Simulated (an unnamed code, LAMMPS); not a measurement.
# Relaxing amorphous 31Ga2O3-69TiO2 (mol %) (116 atoms), part 2 of 3

Wanted: the relaxed structure of amorphous 31Ga2O3-69TiO2 (mol %) (116 atoms) and its electronic structure.

unnamed code; Kohn-Sham DFT, PBE, PAW (set soft_2), plane waves.

The cell: 20 Ga, 22 Ti and 74 O. The quench rate of 20 K/ps far exceeds what a furnace or splat quench reaches. The network of bonds at the start is that of the classical potential that made the cell. Only the Γ point is sampled, in a cell whose shortest periodic width is 11 Å.

So far. Step 3 (Single point at the start): Neighbours are counted within 2.64 Å (O-Ti), 2.50 Å (O-Ga).

### Step 4. Relaxation

With the cell held, the atoms are moved downhill towards a nearby minimum.

File input.yaml:

```yaml
crystal:
  lattice:
    - [11.02051, 0.0, 0.0]
    - [0.0, 11.02051, 0.0]
    - [0.0, 0.0, 11.02051]
  atoms:
    [... the 116 atom lines of step 3 ...]
kpoints:
  mp_grid: { grid: [1, 1, 1] }
hamiltonian:
  xc: pbe
scf:
  occupations: { method: fixed }
output:
  forces: true
relax:
  f_tol: 0.05
  max_steps: 120
```

Started as:

```
$ dft run input.yaml --threads 4 --pin off --max-ram 8192MiB --backend cpu --events-out ev --progress --plain --runs-dir out
```

Numbers of over 12 decimals in the logs are rounded to 6 here.

Output:

```text
[...]
Crystal: 116 atoms, lattice volume = 1338.459 Å³
Basis set: ecut = 420 eV, 26145 PW (Γ), exchange–correlation on 150×150×150 points (8 copies of the dense FFT grid, shifted against one another)
Bands: 600, of which v1, the nominal top of the filled ones, is band 484 counted from 1 (483 counted from 0)
Symmetry: 1 space group operations
[...]
k-points: 1
[...]
SCF iter   1: F=—  HF=-172730.015985 eV  |F-HF|=—  |Δ(HF+E_count)|=         —  Δρ=4.58e-3  dr2=3.18e-1  ethr=1.77e-3  ⟨swp⟩=3.0  Hψ=1859  notcnv=0  defer=108
[...]
SCF iter   7: F=-172729.976308 eV  HF=-172729.976313 eV  |F-HF|=5.13e-6  |Δ(HF+E_count)|=   5.44e-5  Δρ=5.22e-5  dr2=4.55e-5  ethr=6.46e-9  ⟨swp⟩=2.0  Hψ=1983  notcnv=0
SCF 1 converged in 7 iterations: F = -172729.976308 eV  dr2 = 4.55e-5
[...]
relax step   1: F+E_penalty+E_count = -172729.97630752 eV  Δ(F+E_penalty+E_count) = +0.000e0 eV  max|allowed force component| = 2.128e0 eV/Å  Δτ_max = 0.0000 Å  (7 SCF iters, dr2 threshold 6.25e-5 eV, accepted)
[...]
relax step   2: F+E_penalty+E_count = -172733.15653474 eV  Δ(F+E_penalty+E_count) = -3.180e0 eV  max|allowed force component| = 1.133e0 eV/Å  Δτ_max = 0.1176 Å  (7 SCF iters, dr2 threshold 1.00e-4 eV, accepted)
[...]
relax step   3: F+E_penalty+E_count = -172734.56608989 eV  Δ(F+E_penalty+E_count) = -1.410e0 eV  max|allowed force component| = 5.830e-1 eV/Å  Δτ_max = 0.1066 Å  (8 SCF iters, dr2 threshold 8.02e-5 eV, accepted)
relax step   4: F+E_penalty+E_count = -172735.47330369 eV  Δ(F+E_penalty+E_count) = -9.072e-1 eV  max|allowed force component| = 4.551e-1 eV/Å  Δτ_max = 0.2000 Å  (8 SCF iters, dr2 threshold 9.01e-5 eV, accepted)
relax step   5: F+E_penalty+E_count = -172736.07942527 eV  Δ(F+E_penalty+E_count) = -6.061e-1 eV  max|allowed force component| = 5.697e-1 eV/Å  Δτ_max = 0.1916 Å  (9 SCF iters, dr2 threshold 5.49e-5 eV, accepted)
relax step   6: F+E_penalty+E_count = -172736.53017055 eV  Δ(F+E_penalty+E_count) = -4.507e-1 eV  max|allowed force component| = 3.193e-1 eV/Å  Δτ_max = 0.2000 Å  (8 SCF iters, dr2 threshold 1.00e-4 eV, accepted)
relax step   7: F+E_penalty+E_count = -172736.59079954 eV  Δ(F+E_penalty+E_count) = -6.063e-2 eV  max|allowed force component| = 4.439e-1 eV/Å  Δτ_max = 0.0808 Å  (8 SCF iters, dr2 threshold 3.20e-5 eV, accepted)
relax step   8: F+E_penalty+E_count = -172736.67782600 eV  Δ(F+E_penalty+E_count) = -8.703e-2 eV  max|allowed force component| = 3.813e-1 eV/Å  Δτ_max = 0.2000 Å  (8 SCF iters, dr2 threshold 6.19e-5 eV, accepted)
relax step   9: F+E_penalty+E_count = -172736.72291316 eV  Δ(F+E_penalty+E_count) = -4.509e-2 eV  max|allowed force component| = 2.792e-1 eV/Å  Δτ_max = 0.0341 Å  (7 SCF iters, dr2 threshold 1.00e-4 eV, accepted)
relax step  10: F+E_penalty+E_count = -172736.70144560 eV  Δ(F+E_penalty+E_count) = +2.147e-2 eV  max|allowed force component| = 2.993e-1 eV/Å  Δτ_max = 0.2000 Å  (8 SCF iters, dr2 threshold 4.18e-5 eV, rejected (line search))
relax step  11: F+E_penalty+E_count = -172736.78362339 eV  Δ(F+E_penalty+E_count) = -6.071e-2 eV  max|allowed force component| = 1.386e-1 eV/Å  Δτ_max = 0.1000 Å  (12 SCF iters, accepted)
relax step  12: F+E_penalty+E_count = -172736.77015382 eV  Δ(F+E_penalty+E_count) = +1.347e-2 eV  max|allowed force component| = 2.532e-1 eV/Å  Δτ_max = 0.0624 Å  (9 SCF iters, dr2 threshold 4.73e-6 eV, rejected (line search))
relax step  13: F+E_penalty+E_count = -172736.80312854 eV  Δ(F+E_penalty+E_count) = -1.951e-2 eV  max|allowed force component| = 9.597e-2 eV/Å  Δτ_max = 0.0312 Å  (11 SCF iters, accepted)
relax step  14: F+E_penalty+E_count = -172736.80805187 eV  Δ(F+E_penalty+E_count) = -4.923e-3 eV  max|allowed force component| = 5.275e-2 eV/Å  Δτ_max = 0.0198 Å  (10 SCF iters, accepted)
[...]
relax step  15: F+E_penalty+E_count = -172736.81018349 eV  Δ(F+E_penalty+E_count) = -2.132e-3 eV  max|allowed force component| = 3.028e-2 eV/Å  Δτ_max = 0.0046 Å  (8 SCF iters, accepted)
SCF converged after 8 iterations
Free energy (F): -172736.810183 eV
[...]
Internal energy: -172736.810183 eV  (E = F + TS)
E sigma→0 (E₀):  -172736.810183 eV
Fermi energy:    7.256045 eV
[...]
--- Forces (eV/Å), atoms counted from 1 ---
  atom   1  Ga    -0.00289054    -0.01438512    -0.00658764
  atom   2  Ga     0.02980258     0.00552607     0.01640067
  atom   3  Ga    -0.02404004     0.00919473    -0.01946576
  atom   4  Ga    -0.01363056     0.00277380    -0.00201447
  atom   5  Ga     0.00740801    -0.00665336    -0.01221559
  atom   6  Ga    -0.00303044    -0.01033843     0.02344909
  atom   7  Ga    -0.00399235     0.01293874    -0.00712571
  atom   8  Ga     0.00103835    -0.00713575    -0.00089724
  atom   9  Ga    -0.00749796     0.01945470     0.00472925
  atom  10  Ga    -0.00302242     0.01263786     0.00970913
  atom  11  Ga     0.01574798     0.00520049     0.00820530
  atom  12  Ga     0.00229875     0.00489057    -0.00155561
  atom  13  Ga    -0.00162329    -0.00064952    -0.01214246
  atom  14  Ga     0.01733950     0.00306934     0.01585658
[...]
atom 115  O     -0.00128104    -0.00246690     0.00179899
  atom 116  O     -0.00022447     0.00236765    -0.00163179
  max |Σ_I F_I| component: 1.02e-4 eV/Å
--- Relaxed structure (15 steps of the walk, 13 accepted, 0 SCFs on fresh bases) ---
  F+E_penalty+E_count = -172736.81018349 eV   max|allowed force component| = 3.028e-2 eV/Å
  atoms:
    - { symbol: Ga, position: [0.758044, 0.789214, 0.476882] }
    - { symbol: Ga, position: [0.553739, 0.343545, 0.223107] }
    - { symbol: Ga, position: [0.366474, 0.228329, 0.088492] }
    - { symbol: Ga, position: [0.071243, 0.797861, 0.542229] }
[...]
- { symbol: O, position: [0.513345, 0.932832, 0.302463] }
```

Wall time 93 s (4 threads of AMD EPYC 9R45, shared host); peak memory 2.2 GiB.

Relaxation path:

| step | energy less that of the first step (eV) | largest force component (eV/Å) |
| --- | --- | --- |
| 1 | 0.0000 | 2.1280 |
| 2 | -3.1802 | 1.1325 |
| 3 | -4.5898 | 0.5830 |
| 4 | -5.4970 | 0.4551 |
| 5 | -6.1031 | 0.5697 |
| 6 | -6.5539 | 0.3193 |
| 7 | -6.6145 | 0.4439 |
| 8 | -6.7015 | 0.3813 |
| 9 | -6.7466 | 0.2792 |
| 10 | -6.7251 | 0.2993 |
| 11 | -6.8073 | 0.1386 |
| 12 | -6.7938 | 0.2532 |
| 13 | -6.8268 | 0.0960 |
| 14 | -6.8317 | 0.0527 |
| 15 | -6.8339 | 0.0303 |

Relaxation steps 10, 12 were tried and not accepted.

The atoms that moved most (Å):

| atom | dx | dy | dz | length |
| --- | --- | --- | --- | --- |
| O74 | 0.768 | -0.007 | 0.125 | 0.778 |
| O113 | -0.284 | 0.526 | -0.050 | 0.600 |
| O82 | -0.198 | 0.362 | -0.431 | 0.597 |
| Ga2 | -0.485 | 0.243 | -0.058 | 0.545 |
| Ga19 | -0.280 | -0.356 | 0.229 | 0.507 |
| O91 | -0.059 | -0.187 | 0.461 | 0.501 |
| O57 | -0.247 | -0.237 | -0.336 | 0.480 |
| Ga6 | 0.314 | -0.076 | -0.354 | 0.479 |

The relaxation changed the energy by -58.9 meV/atom, and atoms moved by 0.26 Å r.m.s., 0.78 Å at most.

### Step 5. Structure statistics after relaxation

Bonds before and after, by the cutoffs listed below:

| pair | bonds before | bonds after | mean before (Å) | mean after (Å) | spread before (Å) | spread after (Å) |
| --- | --- | --- | --- | --- | --- | --- |
| O-Ti | 115 | 116 | 1.931 | 1.952 | 0.167 | 0.146 |
| O-Ga | 108 | 100 | 2.055 | 1.972 | 0.128 | 0.113 |

Density 4.51 g/cm³, 11.54 Å³ an atom.

Pair distribution functions g(r), in bins of 0.2 Å:

| r (Å) | total | O-O | O-Ti | O-Ga | Ti-Ti | Ti-Ga | Ga-Ga |
| --- | --- | --- | --- | --- | --- | --- | --- |
| 1.70 | 0.38 | 0.00 | 1.57 | 0.00 | 0.00 | 0.00 | 0.00 |
| 1.90 | 2.99 | 0.00 | 5.90 | 7.07 | 0.00 | 0.00 | 0.00 |
| 2.10 | 0.90 | 0.00 | 2.22 | 1.69 | 0.00 | 0.00 | 0.00 |
| 2.30 | 0.20 | 0.03 | 0.26 | 0.56 | 0.00 | 0.00 | 0.00 |
| 2.50 | 0.49 | 0.99 | 0.16 | 0.23 | 0.00 | 0.00 | 0.00 |
| 2.70 | 1.23 | 2.79 | 0.09 | 0.34 | 0.00 | 0.00 | 0.00 |
| 2.90 | 1.42 | 2.89 | 0.24 | 0.26 | 0.25 | 0.85 | 2.21 |
| 3.10 | 1.14 | 1.75 | 0.24 | 0.45 | 0.67 | 2.65 | 2.23 |
| 3.30 | 1.02 | 0.75 | 0.60 | 0.96 | 2.40 | 2.90 | 2.92 |
| 3.50 | 0.99 | 0.46 | 1.15 | 0.79 | 2.70 | 3.40 | 1.08 |
| 3.70 | 0.81 | 0.53 | 0.91 | 1.11 | 1.15 | 1.05 | 0.79 |
| 3.90 | 0.99 | 0.83 | 1.31 | 1.11 | 1.01 | 0.66 | 0.35 |
| 4.10 | 0.85 | 0.50 | 1.33 | 1.17 | 0.40 | 0.58 | 0.48 |
| 4.30 | 1.10 | 0.56 | 1.81 | 1.59 | 1.09 | 0.52 | 0.44 |
| 4.50 | 1.07 | 0.88 | 1.40 | 1.25 | 0.75 | 0.77 | 0.79 |
| 4.70 | 1.04 | 1.00 | 1.07 | 1.37 | 0.50 | 0.55 | 0.61 |
| 4.90 | 0.99 | 1.00 | 0.86 | 1.11 | 1.09 | 0.79 | 1.11 |
| 5.10 | 1.10 | 1.61 | 0.59 | 0.78 | 0.84 | 0.97 | 1.32 |
| 5.30 | 1.18 | 1.48 | 0.98 | 0.91 | 1.02 | 1.17 | 0.65 |

Bonds by pair of elements; cutoffs follow the first minimum of g(r), held within bounds set by covalent radii, and pairs that aren't listed don't count as bonded:

| pair A-B | cutoff (Å) | bonds | mean length (Å) | spread (Å) | shortest (Å) | B about A | A about B |
| --- | --- | --- | --- | --- | --- | --- | --- |
| O-Ti | 2.64 | 116 | 1.95 | 0.146 | 1.73 | 1.57 | 5.27 |
| O-Ga | 2.43 | 100 | 1.97 | 0.113 | 1.85 | 1.35 | 5 |

How many atoms have how many bonded neighbours:

| element | mean | 2 | 3 | 4 | 5 | 6 |
| --- | --- | --- | --- | --- | --- | --- |
| Ga | 5 | 0 | 0 | 4 | 12 | 4 |
| O | 2.92 | 14 | 52 | 8 | 0 | 0 |
| Ti | 5.27 | 0 | 0 | 3 | 10 | 9 |

Bond angles, per cent of each kind in bins of 5°:

| angle (°) | O-Ti-O | O-Ga-O | Ga-O-Ti | Ti-O-Ti | Ga-O-Ga |
| --- | --- | --- | --- | --- | --- |
| 65–70 | 0.4 | 0.0 | 0.0 | 0.0 | 0.0 |
| 70–75 | 4.3 | 1.5 | 0.0 | 0.0 | 0.0 |
| 75–80 | 9.5 | 10.3 | 0.0 | 0.0 | 0.0 |
| 80–85 | 7.9 | 10.8 | 1.6 | 0.0 | 0.0 |
| 85–90 | 12.3 | 13.7 | 3.2 | 0.0 | 6.5 |
| 90–95 | 9.5 | 6.9 | 6.5 | 4.1 | 13.0 |
| 95–100 | 10.7 | 9.8 | 11.4 | 6.1 | 13.0 |
| 100–105 | 8.7 | 7.8 | 10.6 | 8.2 | 8.7 |
| 105–110 | 8.7 | 7.8 | 8.1 | 6.1 | 13.0 |
| 110–115 | 4.3 | 6.4 | 6.5 | 6.1 | 4.3 |
| 115–120 | 2.4 | 1.5 | 9.8 | 4.1 | 13.0 |
| 120–125 | 2.8 | 3.4 | 15.4 | 16.3 | 13.0 |
| 125–130 | 1.2 | 2.9 | 6.5 | 10.2 | 2.2 |
| 130–135 | 1.2 | 0.5 | 8.1 | 10.2 | 4.3 |
| 135–140 | 0.4 | 1.5 | 4.1 | 4.1 | 0.0 |
| 140–145 | 1.2 | 0.5 | 2.4 | 8.2 | 2.2 |
| 145–150 | 1.2 | 2.0 | 0.8 | 4.1 | 4.3 |
| 150–155 | 2.8 | 2.5 | 3.2 | 4.1 | 2.2 |
| 155–160 | 3.6 | 3.4 | 0.0 | 4.1 | 0.0 |
| 160–165 | 2.0 | 2.9 | 0.8 | 4.1 | 0.0 |
| 165–170 | 2.4 | 2.0 | 0.8 | 0.0 | 0.0 |
| 170–175 | 2.0 | 2.0 | 0.0 | 0.0 | 0.0 |
| 175–180 | 0.8 | 0.0 | 0.0 | 0.0 | 0.0 |

Bond angles (no mean is given where the spread exceeds 20°):

| angle | count | mean (°) | spread (°) |
| --- | --- | --- | --- |
| O-Ti-O | 253 | - | - |
| O-Ga-O | 204 | - | - |
| Ga-O-Ti | 123 | 116 | 17.4 |
| Ti-O-Ti | 49 | 126 | 19.1 |
| Ga-O-Ga | 46 | 111 | 16.9 |

Oxygen atoms by the number of network formers (Si, P, Ge, B, Al, As, Ga) bound to them:

| network formers bound to O | O atoms | per cent |
| --- | --- | --- |
| 0 | 14 | 18.9 |
| 1 | 26 | 35.1 |
| 2 | 28 | 37.8 |
| 3 | 6 | 8.1 |

Network units: each former by its oxygen neighbours and how many of them bridge to another former:

| former | O neighbours | bridging O | atoms |
| --- | --- | --- | --- |
| Ga | 4 | 2 | 1 |
| Ga | 4 | 3 | 3 |
| Ga | 5 | 2 | 2 |
| Ga | 5 | 3 | 2 |
| Ga | 5 | 4 | 5 |
| Ga | 5 | 5 | 3 |
| Ga | 6 | 3 | 1 |
| Ga | 6 | 5 | 3 |

Bond length by coordination (bonds to H left out):

| element | coordination | atoms | mean bond length (Å) |
| --- | --- | --- | --- |
| Ga | 4 | 4 | 1.89 |
| Ga | 5 | 12 | 1.97 |
| Ga | 6 | 4 | 2.04 |
| O | 2 | 14 | 1.85 |
| O | 3 | 52 | 1.96 |
| O | 4 | 8 | 2.07 |
| Ti | 4 | 3 | 1.83 |
| Ti | 5 | 10 | 1.93 |
| Ti | 6 | 9 | 2.00 |

Rings of the network by King's shortest-path rule, up to 12 atoms, one path for each pair of neighbours; H, halogens, alkali and alkaline-earth atoms are left out, and the last column divides by all other atoms, bonded or not:

| ring size (atoms) | rings | per network atom |
| --- | --- | --- |
| 4 | 40 | 0.345 |
| 6 | 87 | 0.75 |
| 8 | 135 | 1.16 |
| 10 | 33 | 0.284 |
| 12 | 1 | 0.009 |

For some of the pairs, g(r) has its first main peak near 2.8 Å (O-O), 1.9 Å (O-Ti), 1.9 Å (O-Ga), 3.5 Å (Ti-Ti), 3.4 Å (Ti-Ga) and 3.2 Å (Ga-Ga). Counting bonds as in the table, 60 % of Ga atoms have 5, 70 % of O atoms have 3 and 45 % of Ti atoms have 5 bonded neighbours. Counting bonds to Ga alone, not to Ti, 38 % of the oxygens join two of these atoms and 35 % one; 8 % join three; 19 % join none. The commonest Ga unit has 5 oxygens, 4 of them shared with other formers (5 of 20 atoms). Rings of 8 atoms are the most common (46 % of those counted); sizes run from 4 to 12, where the search stops.

(Continued in part 3 of 3.)

[Logs are printed without paths, hosts, clocks, repeated set-up lines and the standing remarks that a program may print on its own settings, such as how far it seeks lower states.]

[Hosts, paths, dates, database ids (printed as entryN), source tags and the programs' standing remarks are cut or masked in the printed files.]
